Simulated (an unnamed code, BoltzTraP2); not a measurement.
# LuGaAs2 (invented, CuAu-ordered zincblende type): deformation potentials from strained cells

Aim: how do the band edges of LuGaAs2 (invented, CuAu-ordered zincblende type) move and split under small strains? The cell was relaxed beforehand at this level; its volume lies 17.7 % under that of the starting entry.

Method: DFT PBEsol, scalar-relativistic, plane waves, PAW, in the unnamed code.

## 1. Set-up

The structure is tetragonal, space group P-4m2 (No. 115). Conventional cell: a = 4.155 Å, b = 4.155 Å, c = 6.209 Å, α = 90.00°, β = 90.00°, γ = 90.00°. Nearest to Ga lie 4 As at 2.49 Å. Nearest to Lu lie 4 As at 2.70 Å. Nearest to As lie 2 Ga at 2.49 Å and 2 Lu at 2.70 Å. Farther neighbours are not listed.

## 2. Tighter thresholds

The runs that follow take small differences, which need a base closer to rest than an ordinary relaxation gives.

input.yaml

```yaml
crystal:
  lattice:
    - [4.1550988936, 0.0, 0.0]
    - [0.0, 4.1550988936, 0.0]
    - [0.0, 0.0, 6.2085307493]
  atoms:
    - { symbol: Ga, position: [0.0, 0.0, 0.0] }
    - { symbol: Lu, position: [0.5, 0.5, 0.5] }
    - { symbol: As, position: [0.0, 0.5, 0.2220809554] }
    - { symbol: As, position: [0.5, 0.0, 0.7779190446] }
kpoints:
  mp_grid: { grid: [8, 8, 6] }
hamiltonian:
  xc: pbesol
scf:
  occupations: { method: gaussian, width: 0.01 }
output:
  forces: true
  stress: true
  eigenvalues: true
relax:
  adjacent_minimum: "off"
  f_tol: 0.001
  max_steps: 60
  cell: { stress_tol: 0.01 }
```

The run is started by

```console
> dft run input.yaml --threads 2 --pin off --max-ram 5120MiB --backend cpu --events-out ev --progress --plain --runs-dir out
```

Numbers of over 12 decimals in the logs are rounded to 6 here.

The log of the run:

```text
Engine: dft, x86_64-unknown-linux-gnu
Pseudopotentials: kind: paw
Pseudopotential: Ga, paw, valence charge 13, recommended cutoff 420 eV (normal), Ga.paw
Pseudopotential: Lu, paw, valence charge 25, recommended cutoff 420 eV (normal), Lu.paw
Pseudopotential: As, paw, valence charge 15, recommended cutoff 420 eV (normal), As.paw
Functional definition: PBEsol
  exchange = pbesol_x
[...]
F+E_penalty+E_count = -27982.54878841 eV   max|allowed force component| = 2.145e-5 eV/Å   (the final SCF, on the basis selected at the relaxed cell)
  cell:  # Å, volume = 107.1893 Å³
    - [4.1550988936, 0.0, 0.0]
    - [0.0, 4.1550988936, 0.0]
    - [0.0, 0.0, 6.2085307493]
  atoms:
    - { symbol: Ga, position: [0.0, 0.0, 0.0] }
    - { symbol: Lu, position: [0.5, 0.5, 0.500000] }
    - { symbol: As, position: [0.0, 0.5, 0.222081] }
    - { symbol: As, position: [0.5, 0.0, 0.777919] }
[key lines of the parts left out:]
SCF converged after 8 iterations
Free energy (F): -27982.548788 eV
Fermi energy:    8.232238 eV
P = ⅓ Tr σ = -0.0002 GPa (-0.002 kbar)
```

Elapsed: 9.4 s, on 2 threads of AMD EPYC 9R45, shared host; peak memory 0.56 GiB; 18 s of CPU time.

Little changed from the start: no atom moved by 0.005 Å and no cell edge by 0.1 %.

This step gave:

```
free energy                         : -27982.5488 eV
pressure                            : -2.27e-4 GPa
energy per atom                     : -6995.6372 eV
volume per atom                     : 26.80 Å³
VBM k                               : 0, 0, -0.5
CBM k                               : 0, 0, 0
gap on the ground-state mesh        : 0.08151 eV
direct gap on the ground-state mesh : 0.6459 eV
```

## 3. Curvature at the band edges

Central differences along 13 directions give the curvature at each extremum. Two step lengths are used, which the caption names.

input.yaml, the sections that differ from step 2:

```yaml
scf:
  occupations: { method: gaussian, width: 0.01 }
  n_extra_bands: 10
output:
  eigenvalues: true
  eigenstates:
    kpoints:
      - [0.0, 0.0, 0.0]
      - [0.005290436, 0.0, 0.0]
      - [0.0, 0.005290436, 0.0]
      - [0.0, 0.0, 0.007904947]
      - [0.003740903, 0.003740903, 0.0]
      - [0.003740903, -0.003740903, 0.0]
      - [0.003740903, 0.0, 0.005589642]
      - [0.003740903, 0.0, -0.005589642]
      [... 257 more points cut here ...]
checkpoint:
  read: start.run
  write: ck
  compress: false
  write_wavefunctions: false
  write_every: 100000
# crystal, kpoints, hamiltonian: as in step 2
# relax: removed
```

The log of the run:

```text
Warning: checkpoint.read: basis.xc_grid differs: saved 2, current 1 (points along each axis for each point of the dense box; where the key is left out runs that use forces, runs that use the stress, dielectric runs by a finite field, finite-displacement phonons, runs of phonons.displacement_patterns under a GGA or a meta-GGA, phonons by method: dfpt, dielectric runs by the response, runs on support functions, runs on [...]
[...]
--- Band table (eV; the first three rows and the last of 60) ---
  k-point 0: bands = [... 30 lower, 6.6299, 7.2384, 7.6067, 7.6067, 8.2726, 9.5371, 11.1002, 12.0288, ... 6 higher]
  k-point 1: bands = [... 30 lower, 6.5322, 6.8512, 7.7679, 7.7679, 8.6184, 9.6797, 11.3296, 12.0327, ... 6 higher]
  k-point 2: bands = [... 30 lower, 6.3866, 6.3866, 8.0537, 8.0537, 9.2718, 10.0488, 11.3054, 11.7358, ... 6 higher]
  k-point 59: bands = [... 30 lower, 6.0750, 6.2904, 6.2904, 6.5010, 10.1751, 10.1751, 10.8122, 12.3429, ... 6 higher]
[key lines of the parts left out:]
SCF converged after 3 iterations
Free energy (F): -27982.548791 eV
Fermi energy:    8.232241 eV
```

The job ended after 16 s (2 threads; peak memory 0.87 GiB; 31 s of CPU time).

This step gave:

| Quantity | Value |
| --- | --- |
| gap | 0.0815 eV |
| least direct gap at the extrema | 0.6459 eV |

Principal masses from central differences at 0.008 and 0.03 1/Å; none where several bands meet, where no mass tensor could be fitted or where the gap at the point is too small for a parabola. Band extrema:

```csv
band,point,k1,k2,k3,valleys in the zone,degeneracy,E - E_VBM (eV),direct gap there (eV),m1 (m_e),m2 (m_e),m3 (m_e),DOS mass of one valley (m_e),conductivity mass (m_e),non-parabolicity (1/eV)
conduction,Γ,0,0,0,1,1,0.0815,0.6659,0.0982,0.0982,0.234,0.131,0.122,1.2
conduction,M,-0.5,-0.5,0,1,1,0.1954,0.6459,0.191,0.625,0.625,0.421,0.355,-
conduction,"(0,0.38,-0.5)",0,0.3785,-0.5,4,1,0.9326,1.308,0.144,0.372,0.959,0.372,0.281,-
valence,Z,0,0,-0.5,1,2,0,1.598,-,-,-,-,-,-
valence,X,0,-0.5,0,2,1,-0.4279,2.398,2.16,5.17,6.97,4.27,3.75,-
```

The refined gap is 0.082 eV, within a few meV of the value on the ground-state mesh. Spin–orbit coupling is left out, and with these heavy atoms it can move the edges and change the masses.

## 4. Strained cell: uniform, +0.5 %

Uniform scaling of the cell gives the volume potentials and the stiffness against it.

The cell differs from the one that the last finished run ended in (a 4.155 → 4.176 Å, b 4.155 → 4.176 Å, c 6.209 → 6.240 Å).

input.yaml

```yaml
crystal:
  lattice:
    - [4.1758743881, 0.0, 0.0]
    - [0.0, 4.1758743881, 0.0]
    - [0.0, 0.0, 6.239573403]
  atoms:
    - { symbol: Ga, position: [0.0, 0.0, 0.0] }
    - { symbol: Lu, position: [0.5, 0.5, 0.5] }
    - { symbol: As, position: [0.0, 0.5, 0.2220809554] }
    - { symbol: As, position: [0.5, 0.0, 0.7779190446] }
kpoints:
  mp_grid: { grid: [8, 8, 6] }
hamiltonian:
  xc: pbesol
scf:
  occupations: { method: gaussian, width: 0.01 }
  n_extra_bands: 8
output:
  forces: true
  stress: true
  eigenvalues: true
  eigenstates: { kpoints: [[0.0, 0.0, 0.0], [0.5, 0.5, 0.0], [0.0, 0.0, 0.5]] }
  write_potential: true
  volumetric_format: npy
relax:
  adjacent_minimum: "off"
  f_tol: 0.002
  max_steps: 30
```

The log of the run:

```text
[...]
k-point 59: bands = [... 30 lower, 5.9008, 6.1327, 6.1327, 6.3463, 9.9948, 9.9948, 10.6208, 12.0823, ... 4 higher]
--- Relaxed structure (4 steps of the walk, 4 accepted, 0 SCFs on fresh bases) ---
  F+E_penalty+E_count = -27982.54441372 eV   max|allowed force component| = 1.851e-5 eV/Å
  atoms:
    - { symbol: Ga, position: [0, 0.0, 0.0] }
    - { symbol: Lu, position: [0.5, 0.5, 0.500000] }
    - { symbol: As, position: [0, 0.5, 0.222469] }
    - { symbol: As, position: [0.5, 0.0, 0.777531] }
[key lines of the parts left out:]
SCF converged after 2 iterations
Free energy (F): -27982.544414 eV
Fermi energy:    8.025337 eV
P = ⅓ Tr σ = -0.8543 GPa (-8.543 kbar)
```

Wall time 19 s (2 threads); peak memory 0.57 GiB.

Hardly anything moved in the relaxation; the energy changed by under 0.2 meV an atom.

From the run's Fermi level; bands 1 to 34 are filled. Levels at the listed points:

```csv
k1,k2,k3,band 32 (eV),band 33 (eV),band 34 (eV),band 35 (eV),band 36 (eV),band 37 (eV)
0,0,0,-0.9586,-0.5966,-0.5966,0.0287,1.347,2.848
0.5,0.5,0,-1.854,-1.854,-0.4775,0.1878,1.665,1.665
0,0,0.5,-1.845,-0.0298,-0.0298,1.532,2.193,2.645
```

The pressure is -0.85 GPa.

## 5. Strained cell: uniform, -0.5 %

The opposite sign, so that central differences cancel the even orders.

The cell differs from the one that the last finished run ended in (a 4.176 → 4.134 Å, b 4.176 → 4.134 Å, c 6.240 → 6.177 Å).

input.yaml, as its differences from that of step 4:

```diff
@@ -2,5 +2,5 @@
   lattice:
-    - [4.1758743881, 0.0, 0.0]
-    - [0.0, 4.1758743881, 0.0]
-    - [0.0, 0.0, 6.239573403]
+    - [4.1343233991, 0.0, 0.0]
+    - [0.0, 4.1343233991, 0.0]
+    - [0.0, 0.0, 6.1774880956]
   atoms:
```

The log of the run:

```text
[...]
Crystal: 4 atoms, lattice volume = 105.590 Å³
Basis set: ecut = 420 eV, 2053 PW (Γ), exchange–correlation on 60×60×90 points (8 copies of the dense FFT grid, shifted against one another)
Bands: 42, of which v1, the nominal top of the filled ones, is band 34 counted from 1 (33 counted from 0)
Symmetry: 8 space group operations
[...]
k-point 59: bands = [... 30 lower, 6.2524, 6.4516, 6.4516, 6.6588, 10.3587, 10.3587, 11.0074, 12.6071, ... 4 higher]
--- Relaxed structure (4 steps of the walk, 4 accepted, 0 SCFs on fresh bases) ---
  F+E_penalty+E_count = -27982.54426515 eV   max|allowed force component| = 2.315e-5 eV/Å
  atoms:
    - { symbol: Ga, position: [0, 0.0, 0] }
    - { symbol: Lu, position: [0.5, 0.5, 0.5] }
    - { symbol: As, position: [0, 0.5, 0.221711] }
    - { symbol: As, position: [0.5, 0.0, 0.778289] }
[key lines of the parts left out:]
SCF converged after 3 iterations
Free energy (F): -27982.544265 eV
Fermi energy:    8.442701 eV
P = ⅓ Tr σ = 0.9162 GPa (9.162 kbar)
```

Wall time 18 s (2 threads); peak memory 0.57 GiB.

Hardly anything moved in the relaxation; the energy changed by under 0.2 meV an atom.

From the run's Fermi level; bands 1 to 34 are filled. Levels at the listed points:

```csv
k1,k2,k3,band 32 (eV),band 33 (eV),band 34 (eV),band 35 (eV),band 36 (eV),band 37 (eV)
0,0,0,-1.03,-0.6547,-0.6547,0.0515,1.263,2.89
0.5,0.5,0,-1.963,-1.963,-0.5056,0.1196,1.619,1.619
0,0,0.5,-1.964,-0.0521,-0.0521,1.583,2.141,2.631
```

The pressure is 0.92 GPa.

## 6. Strained cell: along x, +0.5 %

A stretch along x gives the potentials and stresses for that axis.

The cell differs from the one that the last finished run ended in (a 4.134 → 4.176 Å, b 4.134 → 4.155 Å, c 6.177 → 6.209 Å).

input.yaml, as its differences from that of step 5:

```diff
@@ -2,5 +2,5 @@
   lattice:
-    - [4.1343233991, 0.0, 0.0]
-    - [0.0, 4.1343233991, 0.0]
-    - [0.0, 0.0, 6.1774880956]
+    - [4.1758743881, 0.0, 0.0]
+    - [0.0, 4.1550988936, 0.0]
+    - [0.0, 0.0, 6.2085307493]
   atoms:
```

The log of the run:

```text
[...]
Crystal: 4 atoms, lattice volume = 107.725 Å³
Basis set: ecut = 420 eV, 2109 PW (Γ), exchange–correlation on 60×60×90 points (8 copies of the dense FFT grid, shifted against one another)
Bands: 42, of which v1, the nominal top of the filled ones, is band 34 counted from 1 (33 counted from 0)
Symmetry: 4 space group operations
[...]
--- Relaxed structure (4 steps of the walk, 3 accepted, 0 SCFs on fresh bases) ---
  F+E_penalty+E_count = -27982.54803752 eV   max|allowed force component| = 1.109e-3 eV/Å
  atoms:
    - { symbol: Ga, position: [0, 0.0, -0.000199631] }
    - { symbol: Lu, position: [0.5, 0.5, 0.499543] }
    - { symbol: As, position: [1.1904533692627776e-19, 0.5, 0.222562] }
    - { symbol: As, position: [0.5, 0.0, 0.778094] }
[key lines of the parts left out:]
SCF converged after 5 iterations
Free energy (F): -27982.548038 eV
Fermi energy:    8.166580 eV
P = ⅓ Tr σ = -0.2739 GPa (-2.739 kbar)
```

Elapsed: 34 s, on 2 threads; peak memory 0.71 GiB; 67 s of CPU time.

Hardly anything moved in the relaxation; the energy changed by under 0.2 meV an atom.

From the run's Fermi level; bands 1 to 34 are filled. Levels at the listed points:

```csv
k1,k2,k3,band 32 (eV),band 33 (eV),band 34 (eV),band 35 (eV),band 36 (eV),band 37 (eV)
0,0,0,-0.9815,-0.6412,-0.6059,0.0305,1.31,2.853
0.5,0.5,0,-1.891,-1.889,-0.4882,0.1695,1.645,1.645
0,0,0.5,-1.875,-0.0644,-0.0305,1.542,2.169,2.64
```

## 7. Strained cell: along x, -0.5 %

The same strain reversed: the difference of the two runs gives the linear term.

The cell differs from the one that the last finished run ended in (a 4.176 → 4.134 Å).

input.yaml, as its differences from that of step 6:

```diff
@@ -2,3 +2,3 @@
   lattice:
-    - [4.1758743881, 0.0, 0.0]
+    - [4.1343233991, 0.0, 0.0]
     - [0.0, 4.1550988936, 0.0]
```

The log of the run:

```text
[...]
Crystal: 4 atoms, lattice volume = 106.653 Å³
Basis set: ecut = 420 eV, 2077 PW (Γ), exchange–correlation on 60×60×90 points (8 copies of the dense FFT grid, shifted against one another)
Bands: 42, of which v1, the nominal top of the filled ones, is band 34 counted from 1 (33 counted from 0)
Symmetry: 4 space group operations
[...]
--- Relaxed structure (4 steps of the walk, 3 accepted, 0 SCFs on fresh bases) ---
  F+E_penalty+E_count = -27982.54802697 eV   max|allowed force component| = 3.682e-4 eV/Å
  atoms:
    - { symbol: Ga, position: [0, 0, 0.000234529] }
    - { symbol: Lu, position: [0.500000, 0.5, 0.500450] }
    - { symbol: As, position: [0, 0.5, 0.221597] }
    - { symbol: As, position: [0.500000, 0, 0.777718] }
[key lines of the parts left out:]
SCF converged after 5 iterations
Free energy (F): -27982.548027 eV
Fermi energy:    8.314681 eV
P = ⅓ Tr σ = 0.2808 GPa (2.808 kbar)
```

The job ended after 32 s (2 threads; peak memory 0.7 GiB; 62 s of CPU time).

No atom moved by 0.005 Å in the relaxation.

From the run's Fermi level; bands 1 to 34 are filled. Levels at the listed points:

```csv
k1,k2,k3,band 32 (eV),band 33 (eV),band 34 (eV),band 35 (eV),band 36 (eV),band 37 (eV)
0,0,0,-1.023,-0.6617,-0.6252,0.0331,1.284,2.867
0.5,0.5,0,-1.944,-1.942,-0.5118,0.1224,1.623,1.623
0,0,0.5,-1.905,-0.0685,-0.0331,1.554,2.15,2.619
```

## 8. Strained cell: along z, +0.5 %

A stretch along z gives the potentials and stresses for that axis.

The cell differs from the one that the last finished run ended in (a 4.134 → 4.155 Å, c 6.209 → 6.240 Å).

input.yaml, as its differences from that of step 7:

```diff
@@ -2,5 +2,5 @@
   lattice:
-    - [4.1343233991, 0.0, 0.0]
+    - [4.1550988936, 0.0, 0.0]
     - [0.0, 4.1550988936, 0.0]
-    - [0.0, 0.0, 6.2085307493]
+    - [0.0, 0.0, 6.239573403]
   atoms:
```

The log of the run:

```text
[...]
Crystal: 4 atoms, lattice volume = 107.725 Å³
Basis set: ecut = 420 eV, 2109 PW (Γ), exchange–correlation on 60×60×90 points (8 copies of the dense FFT grid, shifted against one another)
Bands: 42, of which v1, the nominal top of the filled ones, is band 34 counted from 1 (33 counted from 0)
Symmetry: 8 space group operations
[...]
k-point 59: bands = [... 30 lower, 6.0150, 6.2349, 6.2349, 6.4542, 10.1025, 10.1025, 10.7163, 12.2265, ... 4 higher]
--- Relaxed structure (3 steps of the walk, 3 accepted, 0 SCFs on fresh bases) ---
  F+E_penalty+E_count = -27982.54795451 eV   max|allowed force component| = 1.007e-5 eV/Å
  atoms:
    - { symbol: Ga, position: [0, 0.0, 0.0] }
    - { symbol: Lu, position: [0.5, 0.5, 0.5] }
    - { symbol: As, position: [0, 0.5, 0.222171] }
    - { symbol: As, position: [0.5, 0.0, 0.777829] }
[key lines of the parts left out:]
SCF converged after 3 iterations
Free energy (F): -27982.547955 eV
Fermi energy:    8.171424 eV
P = ⅓ Tr σ = -0.3263 GPa (-3.263 kbar)
```

The job ended after 16 s (2 threads; peak memory 0.59 GiB).

(Part 1 of 2 ends here.)

[Launcher and loader lines and one remark on files are left out of these logs.]

[Logs are printed without paths, hosts, clocks, repeated set-up lines and the standing remarks that a program may print on its own settings, such as how far it seeks lower states.]

[Hosts, paths, dates, database ids (printed as entryN), source tags and the programs' standing remarks are cut or masked in the printed files.]
